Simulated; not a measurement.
# TeWSe monolayer, Janus under uniaxial strain along the armchair direction, normal to a, with the width clamped

Wanted: the shifts of the zone-centre modes of TeWSe monolayer, Janus with strain.

Calculated with an electronic-structure code; DFT PBEsol, scalar-relativistic, plane waves, PAW; PAW set soft_1.

### Step 1. Starting point

The cell holds 3 atoms: 1 W, 1 Se and 1 Te. Its edges and angles: a = 3.300 Å, b = 3.300 Å, c = 30.400 Å, α = 90.0°, β = 90.0°, γ = 120.0°. Vacuum lies along c. The height across the vacuum is the one that the program set for its solve, not the one typed.

As a file:

```cif
data_structure
_symmetry_space_group_name_H-M 'P 1'
_symmetry_Int_Tables_number 1
_cell_length_a 3.3000
_cell_length_b 3.3000
_cell_length_c 30.4000
_cell_angle_alpha 90.000
_cell_angle_beta 90.000
_cell_angle_gamma 120.000
_cell_volume 286.70
loop_
_atom_site_label
_atom_site_type_symbol
_atom_site_fract_x
_atom_site_fract_y
_atom_site_fract_z
_atom_site_occupancy
W1 W 0.33333 0.66667 0.32895 1
Se2 Se 0.66667 0.33333 0.38158 1
Te3 Te 0.66667 0.33333 0.27303 1
```

### Step 2. A rough relaxation first

The start is far from rest, so a relaxation with loose tolerances brings it close first. The program lengthens the typed cell of 20.0 Å along the normal to 30.4 Å, as its cut-off of the electrostatics needs, and moves no atom.

Contents of input.yaml:

```yaml
crystal:
  lattice:
    - [3.3, 0.0, 0.0]
    - [-1.65, 2.85788, 0.0]
    - [0.0, 0.0, 20.0]
  atoms:
    - { symbol: W, position: [0.333333, 0.666667, 0.5] }
    - { symbol: Se, position: [0.666667, 0.333333, 0.58] }
    - { symbol: Te, position: [0.666667, 0.333333, 0.415] }
  periodic: [true, true, false]
kpoints:
  mp_grid: { grid: [9, 9, 1] }
hamiltonian:
  xc: pbesol
  pseudopotentials: { kind: paw, paw: { folder: soft_1 }, xc_functional: pbe }
scf:
  occupations: { method: gaussian, width: 0.1 }
output:
  forces: true
  stress: true
  eigenvalues: true
relax:
  adjacent_minimum: "off"
  f_tol: 0.05
  max_steps: 80
  cell: { stress_2d_tol: 0.02 }
```

On the command line:

```console
> dft run input.yaml --threads 4 --pin off --max-ram 16384MiB --backend cpu --events-out ev --progress --plain --runs-dir out
```

Numbers of over 12 decimals in the logs are rounded to 6 here.

Output:

```text
[...]
F+E_penalty+E_count = -22584.27676872 eV   max|allowed force component| = 6.721e-3 eV/Å   (the final SCF, on the basis selected at the relaxed cell)
  cell:  # Å, volume = 301.0540 Å³
    - [3.381583, 0, 0]
    - [-1.690792, 2.928537, 0]
    - [0, 0, 30.4]
  atoms:
    - { symbol: W, position: [0.333333, 0.666667, 0.330586] }
    - { symbol: Se, position: [0.666667, 0.333333, 0.383845] }
    - { symbol: Te, position: [0.666667, 0.333333, 0.269122] }
[key lines of the parts left out:]
SCF converged after 10 iterations
Free energy (F): -22584.276769 eV
Fermi energy:    -4.245606 eV
P = ½ c Tr σ = -0.0195 N/m
```

It took 25 s on 4 threads of Arm Neoverse V1, shared host; peak memory 0.64 GiB.

Step by step:

| step | energy less that of the first step (eV) | largest force component (eV/Å) | volume (Å³) |
| --- | --- | --- | --- |
| 1 | 0.0000 | 3.8603 | 286.70 |
| 2 | -0.3586 | 1.4522 | 291.50 |
| 3 | -0.3979 | 0.7871 | 292.78 |
| 4 | -0.4305 | 0.0951 | 306.82 |
| 5 | -0.4386 | 0.0321 | 301.36 |
| 6 | -0.4387 | 0.0063 | 301.05 |
| 7* | -0.4396 | 0.0067 | 301.05 |

Relaxation steps marked * repeat the geometry before them on a plane-wave basis chosen anew for their cell, so energy and pressure can jump there.

Forces are held to the 6 operations that the run works with; a distortion that breaks them can't arise in this run.

| cell as run | before | after | change |
| --- | --- | --- | --- |
| a (Å) | 3.300 | 3.382 | +2.5 % |
| b (Å) | 3.300 | 3.382 | +2.5 % |

The atoms that moved most (Å, along periodic axes as changes of fractional coordinates times the final cell, across vacuum about the mean position):

| atom | dx | dy | dz | length |
| --- | --- | --- | --- | --- |
| Te3 | 0.000 | 0.000 | -0.119 | 0.119 |
| Se2 | 0.000 | 0.000 | 0.069 | 0.069 |
| W1 | 0.000 | 0.000 | 0.050 | 0.050 |

Final coordinates:

```cif
data_structure
_symmetry_space_group_name_H-M 'P 1'
_symmetry_Int_Tables_number 1
_cell_length_a 3.3816
_cell_length_b 3.3816
_cell_length_c 30.4000
_cell_angle_alpha 90.000
_cell_angle_beta 90.000
_cell_angle_gamma 120.000
_cell_volume 301.05
loop_
_atom_site_label
_atom_site_type_symbol
_atom_site_fract_x
_atom_site_fract_y
_atom_site_fract_z
_atom_site_occupancy
W1 W 0.33333 0.66667 0.33059 1
Se2 Se 0.66667 0.33333 0.38385 1
Te3 Te 0.66667 0.33333 0.26912 1
```

This step gave:

| Item | Value |
| --- | --- |
| gap on the k-mesh | 1.499 eV |
| area per atom | 3.301 Å² |

The relaxation ends with a largest force component of 0.0067 eV/Å.

### Step 3. Bringing the structure to rest

The cell and atoms are relaxed, since residual forces and stress would shift the frequencies.

Contents of input.yaml:

```yaml
crystal:
  lattice:
    - [3.3815833138, 0.0, 0.0]
    - [-1.6907916569, 2.9285370548, 0.0]
    - [0.0, 0.0, 30.4]
  atoms:
    - { symbol: W, position: [0.3333333333, 0.6666666667, 0.3305859827] }
    - { symbol: Se, position: [0.6666666667, 0.3333333333, 0.383845016] }
    - { symbol: Te, position: [0.6666666667, 0.3333333333, 0.2691216328] }
  periodic: [true, true, false]
kpoints:
  mp_grid: { grid: [9, 9, 1] }
hamiltonian:
  xc: pbesol
  pseudopotentials: { kind: paw, paw: { folder: soft_1 }, xc_functional: pbe }
scf:
  occupations: { method: gaussian, width: 0.02 }
output:
  forces: true
  stress: true
  eigenvalues: true
  write_density: true
  write_potential: true
  elf: true
  volumetric_format: npy
relax:
  adjacent_minimum: "off"
  f_tol: 0.005
  max_steps: 80
  cell: { stress_2d_tol: 0.02 }
```

Output:

```text
[...]
Crystal: 3 atoms, lattice volume = 301.054 Å³
Basis set: ecut = 420 eV, 5921 PW (Γ), exchange–correlation on 48×48×432 points (8 copies of the dense FFT grid, shifted against one another)
Bands: 28, of which v1, the nominal top of the filled ones, is band 23 counted from 1 (22 counted from 0)
Symmetry: 6 space group operations
[...]
k-points: 12 of 81 (time reversal used)
[...]
SCF iter   1: F=—  HF=-22584.725172 eV  |F-HF|=—  |Δ(HF+E_count)|=         —  Δρ=1.49e-2  dr2=2.50e0  ethr=3.10e-3  ⟨swp⟩=19.0  Hψ=2797  notcnv=0
[...]
SCF iter  10: F=-22584.276769 eV  HF=-22584.276769 eV  |F-HF|=6.48e-9  |Δ(HF+E_count)|=   1.96e-7  Δρ=1.89e-6  dr2=1.93e-8  ethr=2.17e-10  ⟨swp⟩=29.1  Hψ=3561  notcnv=0
SCF 1 converged in 10 iterations: F = -22584.276769 eV  dr2 = 1.93e-8
[...]
relax step   1: F+E_penalty+E_count = -22584.27676871 eV  Δ(F+E_penalty+E_count) = +0.000e0 eV  max|allowed force component| = 6.710e-3 eV/Å  Δτ_max = 0.0000 Å  P = -0.019 N/m  Ω = 301.054 Å³  fix = [c, alpha, beta]  reactions: c +0.000 N/m  (10 SCF iters, dr2 threshold 1.00e-7 eV, accepted)
Crystal: 3 atoms, lattice volume = 301.019 Å³
[...]
SCF iter   7: F=-22584.276767 eV  HF=-22584.276767 eV  |F-HF|=5.60e-10  |Δ(HF+E_count)|=  6.26e-10  Δρ=1.49e-7  dr2=4.03e-11  ethr=6.12e-12  ⟨swp⟩=14.7  Hψ=2812  notcnv=0
SCF 2 converged in 7 iterations: F = -22584.276767 eV  dr2 = 4.03e-11
relax step   2: F+E_penalty+E_count = -22584.27676738 eV  Δ(F+E_penalty+E_count) = +1.335e-6 eV  max|allowed force component| = 1.007e-2 eV/Å  Δτ_max = 0.0008 Å  P = +0.020 N/m  Ω = 301.019 Å³  energy of the carried Pulay correction = +2.043e-6 eV  fix = [c, alpha, beta]  (7 SCF iters, dr2 threshold 2.81e-9 eV, rejected (line search))
Crystal: 3 atoms, lattice volume = 301.009 Å³
[...]
SCF iter  10: F=-22584.276773 eV  HF=-22584.276773 eV  |F-HF|=2.55e-11  |Δ(HF+E_count)|=  7.28e-11  Δρ=5.26e-9  dr2=5.57e-13  ethr=1.00e-12  ⟨swp⟩=11.2  Hψ=2027  notcnv=0
SCF 3 converged in 10 iterations: F = -22584.276773 eV  dr2 = 5.57e-13
relax step   3: F+E_penalty+E_count = -22584.27677344 eV  Δ(F+E_penalty+E_count) = -4.729e-6 eV  max|allowed force component| = 6.061e-4 eV/Å  Δτ_max = 0.0002 Å  P = +0.001 N/m  Ω = 301.009 Å³  energy of the carried Pulay correction = +2.641e-6 eV  fix = [c, alpha, beta]  reactions: c +0.000 N/m  (10 SCF iters, accepted)
[...]
SCF iter   1: F=—  HF=-22584.276772 eV  |F-HF|=—  |Δ(HF+E_count)|=         —  Δρ=4.62e-7  dr2=5.97e-10  ethr=6.86e-8  ⟨swp⟩=7.9  Hψ=4358  notcnv=0
eigensolver tolerance schedule: the retry pair's looser diagonalisation over-reported the residual by 52878.15 of it (diagonalisation noise at an unbounded share of the residual, at the tolerance the schedule requests for it); recorded, not acted on — ethr = c·dr2/N_el stays at c = 1.0e-1
[...]
SCF iter   2: F=—  HF=-22584.276771 eV  |F-HF|=—  |Δ(HF+E_count)|=   1.24e-6  Δρ=3.47e-7  dr2=1.17e-9  ethr=1.30e-12  ⟨swp⟩=7.3  Hψ=1457  notcnv=0
[...]
SCF iter   7: F=-22584.276771 eV  HF=-22584.276771 eV  |F-HF|=7.28e-12  |Δ(HF+E_count)|=  3.64e-12  Δρ=2.16e-8  dr2=1.85e-12  ethr=1.00e-12  ⟨swp⟩=7.2  Hψ=1702  notcnv=0
SCF 4 converged in 7 iterations: F = -22584.276771 eV  dr2 = 1.85e-12
relax step   4: F+E_penalty+E_count = -22584.27677095 eV  Δ(F+E_penalty+E_count) = +2.491e-6 eV  max|allowed force component| = 6.065e-4 eV/Å  Δτ_max = 0.0000 Å  P = +0.001 N/m  Ω = 301.009 Å³  fix = [c, alpha, beta]  reactions: c +0.000 N/m  stress off target by 1.13e-3 N/m on what of the cell is left free  SCF on the basis re-selected at this cell (its energy is not comparable with the rows above)  (7 SCF iters)
basis re-selected at this cell: Δ(F+E_penalty+E_count) = +2.491e-6 eV, ΔP = -0.000 N/m vs the last step (what re-selecting the basis moved, of the pressure what is left beyond the Pulay correction that the steps carried, after the strain that the cell walked since its last selection, with what the two solves' SCF thresholds leave and, on support functions, any second-order correction that the steps lacked; it is no m [...]
SCF converged after 7 iterations
Free energy (F): -22584.276771 eV
[...]
Internal energy: -22584.276771 eV  (E = F + TS)
E sigma→0 (E₀):  -22584.276771 eV
Fermi energy:    -4.245761 eV
[...]
--- Forces (eV/Å), atoms counted from 1 ---
  atom   1  W      0.00000000     0.00000000     0.00060654
  atom   2  Se     0.00000000     0.00000000    -0.00034509
  atom   3  Te     0.00000000     0.00000000    -0.00026135
  max |Σ_I F_I| component: 1.01e-7 eV/Å
--- 2D stress c σ (N/m, compression-positive) ---
        0.001133       0.000000       0.000000
        0.000000       0.001133       0.000000
        0.000000       0.000000       0.000000
  P = ½ c Tr σ = 0.0011 N/m
--- Band table (eV; the first three rows and the last of 12) ---
  k-point 0: bands = [... 19 lower, -7.1710, -5.7773, -5.7773, -5.2573, -1.9887 (-1.9887°), -1.9887 (-1.9887°), -1.1522, -1.1522, ... 1 higher]
  k-point 1: bands = [... 19 lower, -7.0702, -6.0116, -5.9850, -5.2701, -2.4288, -2.0638 (-2.0638°), -1.9537 (-1.9537°), -1.2673, ... 1 higher]
  k-point 2: bands = [... 19 lower, -7.0789, -6.4984, -6.1014, -5.6475, -3.1485, -2.3652, -2.2918, -1.0141, ... 1 higher]
  k-point 11: bands = [... 19 lower, -8.4133, -8.2951, -7.0513, -4.9952, -3.4963, -2.5619, -1.6163, -0.2105, ... 1 higher]
  ° read free of the cell's end (the report's vacuum.weakly_bound_levels)
--- Relaxed structure (3 steps of the walk, 2 accepted, 1 SCFs on fresh bases) ---
[...]
cell:  # Å, volume = 301.0089 Å³
    - [3.381330, 0.0, 0.0]
    - [-1.690665, 2.928318, 0.0]
    - [0.0, 0.0, 30.4]
  atoms:
    - { symbol: W, position: [0.333333, 0.666667, 0.330588] }
    - { symbol: Se, position: [0.666667, 0.333333, 0.383837] }
    - { symbol: Te, position: [0.666667, 0.333333, 0.269127] }
```

Run time: 15 s. Hardware: 4 threads; peak memory 0.65 GiB.

Little changed from the start: no atom moved by 0.005 Å and no cell edge by 0.1 %.

Valence density in the ac plane at fractional y = 0.333, with atoms of Se and Te within 0.2 Å of it. It is the smooth field of the valence electrons, not physical close to the nuclei.

Values in e/Å³, 24 rows by 14 columns, each cell a mean:
```
 0  0  0  0  0  0  0  0  0  0  0  0  0  0
 0  0  0  0  0  0  0  0  0  0  0  0  0  0
 0  0  0  0  0  0  0  0  0  0  0  0  0  0
 0  0  0  0  0  0  0  0  0  0  0  0  0  0
 0  0  0  0  0  0  0  0  0  0  0  0  0  0
 0  0  0  0  0  0  0  0  0  0  0  0  0  0
 0  0  0  0  0  0  0  0  0  0  0  0  0  0
 0  0  0  0  0  0  0  0  0  0  0  0  0  0
 0  0  0  0  0  0  0  0  0  0  0  0  0  0
 0  0  0  0  0  0  0  0  0  0  0  0  0  0
 0  0  0  0  0  0  0  0  0  0  0  0  0  0
 0  0  0  0  0  0  0  0  0  0  0  0  0  0
 0  0  0  0  0  0  0  0  0  0  0  0  0  0
 0  0  0  0  0  0  0  0  0  0  0  0  0  0
 0  0  0  0  0  0  1  2 10 22 17  5  1  1
 0  0  0  0  0  0  0  1  1  1  1  1  1  0
 0  0  0  0  0  0  0  0  1  1  1  1  0  0
 0  0  0  0  0  1  1  3  7 11 10  5  2  1
 0  0  0  0  0  0  0  0  0  0  0  0  0  0
 0  0  0  0  0  0  0  0  0  0  0  0  0  0
 0  0  0  0  0  0  0  0  0  0  0  0  0  0
 0  0  0  0  0  0  0  0  0  0  0  0  0  0
 0  0  0  0  0  0  0  0  0  0  0  0  0  0
 0  0  0  0  0  0  0  0  0  0  0  0  0  0
```
Columns run along a (3.4 Å), rows up along c (30.4 Å). Atoms in or near the plane, at fractional coordinates: Se at (0.67, 0.38), Te at (0.67, 0.27).

Electrostatic potential energy in the ac plane at fractional y = 0.333, with atoms of Se and Te within 0.2 Å of it. With pseudopotentials it is smooth inside the atoms' cores, unlike the true potential.

Ten even steps from '0' (-23 eV) to '9' (0 eV), each cell a mean:
```
99999999999999999
99999999999999999
99999999999999999
99999999999999999
99999999999999999
99999999999999999
99999999999999999
99999999999999999
99999999999999999
99999999999999999
99999999999999999
99999999999999999
99999999999999999
99999999988888999
78998862125665114
65444565444444456
55444555544444556
57887630005664000
89999988765555678
99999999999999999
99999999999999999
99999999999999999
99999999999999999
99999999999999999
```
Columns run along a (3.4 Å; values clipped at the 3rd and 97th percentile), rows up along c (30.4 Å). Atoms in or near the plane, at fractional coordinates: Se at (0.67, 0.38), Te at (0.67, 0.27).

ELF in the ac plane at fractional y = 0.333, with atoms of Se and Te within 0.2 Å of it. It is the smooth field of the valence electrons, not physical close to the nuclei.

Ten even steps from '0' (0.00) to '9' (0.78), each cell a mean:
```
00000000000000000
00000000000000000
00000000000000000
00000000000000000
00000000000000000
00000000000000000
00000000000000000
00000000000000000
00000000000000000
00000000000000000
00000000000000000
00000000000000000
00000000011111100
31000146899999875
84212689986557999
43223356666556665
43223345544344555
75334676421111356
52101368999999998
00000001234443321
00000000000000000
00000000000000000
00000000000000000
00000000000000000
```
Columns run along a (3.4 Å), rows up along c (30.4 Å). Atoms in or near the plane, at fractional coordinates: Se at (0.67, 0.38), Te at (0.67, 0.27).

### Step 4. Tight relaxation

Phonons need small forces and stress, so the relaxation is finished with tight tolerances on 9×9×1 k points.

input.yaml, the sections that differ from step 3:

```yaml
crystal:
  lattice:
    - [3.3813300381, 0.0, 0.0]
    - [-1.690665019, 2.9283177116, 0.0]
    - [0.0, 0.0, 30.4]
  atoms:
    - { symbol: W, position: [0.3333333333, 0.6666666667, 0.3305881392] }
    - { symbol: Se, position: [0.6666666667, 0.3333333333, 0.3838372219] }
    - { symbol: Te, position: [0.6666666667, 0.3333333333, 0.2691272704] }
  periodic: [true, true, false]
scf:
  occupations: { method: fixed }
relax:
  adjacent_minimum: "off"
  f_tol: 0.001
  max_steps: 60
  cell: { stress_2d_tol: 0.002 }
# kpoints, hamiltonian, output: as in step 3
```

Output:

```text
[...]
Crystal: 3 atoms, lattice volume = 301.009 Å³
Basis set: ecut = 420 eV, 5921 PW (Γ), exchange–correlation on 48×48×432 points (8 copies of the dense FFT grid, shifted against one another)
Bands: 28, of which v1, the nominal top of the filled ones, is band 23 counted from 1 (22 counted from 0)
Symmetry: 6 space group operations
[...]
k-points: 12 of 81 (time reversal used)
[...]
--- Relaxed structure (1 steps of the walk, 1 accepted, 1 SCFs on fresh bases) ---
[...]
cell:  # Å, volume = 301.0089 Å³
    - [3.381330, -2.8867519715933246e-11, 0.0]
    - [-1.690665, 2.928318, 0.0]
    - [0.0, 0.0, 30.4]
  atoms:
    - { symbol: W, position: [0.333333, 0.666667, 0.330588] }
    - { symbol: Se, position: [0.666667, 0.333333, 0.3838372219] }
    - { symbol: Te, position: [0.666667, 0.333333, 0.2691272704] }
[key lines of the parts left out:]
SCF converged after 9 iterations
Free energy (F): -22584.276771 eV
Fermi energy:    -4.995225 eV
P = ½ c Tr σ = 0.0011 N/m
```

The job ended after 8.3 s (4 threads; peak memory 0.63 GiB).

Little changed from the start: no atom moved by 0.005 Å and no cell edge by 0.1 %.

Valence density in the ac plane at fractional y = 0.333, with atoms of Se and Te within 0.2 Å of it. It is the smooth field of the valence electrons, not physical close to the nuclei.

Ten steps, logarithmic in the rise over the least value, from '_' (0 e/Å³) to '@' (23 e/Å³), each cell a mean:
```
__________________________________
__________________________________
__________________________________
__________________________________
__________________________________
__________________________________
__________________________________
__________________________________
__________________________________
__________________________________
__________________________________
__________________________________
__________________________________
____________________........______
....______....::--++%%@@@@##++--::
::::::::::::::::::::--====--::::::
::::::::::::::::::::::----::::::::
::..........::--==**##%%%%##++==::
______________......::::::::....__
__________________________________
__________________________________
__________________________________
__________________________________
__________________________________
```
Columns run along a (3.4 Å), rows up along c (30.4 Å). Atoms in or near the plane, at fractional coordinates: Se at (0.67, 0.38), Te at (0.67, 0.27).

Electrostatic potential energy in the ac plane at fractional y = 0.333, with atoms of Se and Te within 0.2 Å of it. With pseudopotentials it is smooth inside the atoms' cores, unlike the true potential.

Values in eV, 24 rows by 14 columns, each cell a mean:
```
  0   0   0   0   0   0   0   0   0   0   0   0   0   0
  0   0   0   0   0   0   0   0   0   0   0   0   0   0
  0   0   0   0   0   0   0   0   0   0   0   0   0   0
  0   0   0   0   0   0   0   0   0   0   0   0   0   0
  0   0   0   0   0   0   0   0   0   0   0   0   0   0
  0   0   0   0   0   0   0   0   0   0   0   0   0   0
  0   0   0   0   0   0   0   0   0   0   0   0   0   0
  0   0   0   0   0   0   0   0   0   0   0   0   0   0
  0   0   0   0   0   0   0   0   0   0   0   0   0   0
  0   0   0   0   0   0   0   0   0   0   0   0   0   0
  0   0   0   0   0   0   0   0   0   0   0   0   0   0
  0   0   0   0   0   0   0   0   0   0   0   0   0   0
  0   0   0   0   0   0   0   0   0   0   0   0   0   0
  0   0   0   0   0  -1  -1  -2  -3  -3  -3  -2  -1  -1
 -5  -3  -2  -2  -4 -10 -18 -18 -11  -7  -8 -14 -19 -14
 -9 -11 -12 -12 -10  -9 -10 -12 -13 -12 -12 -12 -11  -9
 -9 -11 -12 -12 -10  -9 -10 -11 -12 -12 -12 -11 -10  -9
-10  -5  -4  -4  -7 -15 -22 -22 -13  -7  -9 -17 -23 -21
 -2  -2  -1  -1  -2  -3  -5  -7  -9 -10  -9  -8  -6  -4
  0   0   0   0   0   0   0   0   0   0   0   0   0   0
  0   0   0   0   0   0   0   0   0   0   0   0   0   0
  0   0   0   0   0   0   0   0   0   0   0   0   0   0
  0   0   0   0   0   0   0   0   0   0   0   0   0   0
  0   0   0   0   0   0   0   0   0   0   0   0   0   0
```
Columns run along a (3.4 Å; values clipped at the 3rd and 97th percentile), rows up along c (30.4 Å). Atoms in or near the plane, at fractional coordinates: Se at (0.67, 0.38), Te at (0.67, 0.27).

ELF in the ac plane at fractional y = 0.333, with atoms of Se and Te within 0.2 Å of it. It is the smooth field of the valence electrons, not physical close to the nuclei.

Ten even steps from '0' (0.00) to '9' (0.78), each cell a mean:
```
00000000000000000
00000000000000000
00000000000000000
00000000000000000
00000000000000000
00000000000000000
00000000000000000
00000000000000000
00000000000000000
00000000000000000
00000000000000000
00000000000000000
00000000011111100
31000146899999875
84212689986557999
43223356666556665
43223345544344555
75334676421111356
52101368999999998
00000001234443321
00000000000000000
00000000000000000
00000000000000000
00000000000000000
```
Columns run along a (3.4 Å), rows up along c (30.4 Å). Atoms in or near the plane, at fractional coordinates: Se at (0.67, 0.38), Te at (0.67, 0.27).

The largest force component left is 0.61 meV/Å, within the tolerances set.

[end of part 1 of 2]

[Logs are printed without paths, hosts, clocks, repeated set-up lines and the standing remarks that a program may print on its own settings, such as how far it seeks lower states.]

[Hosts, paths, dates, database ids (printed as entryN), source tags and the programs' standing remarks are cut or masked in the printed files.]
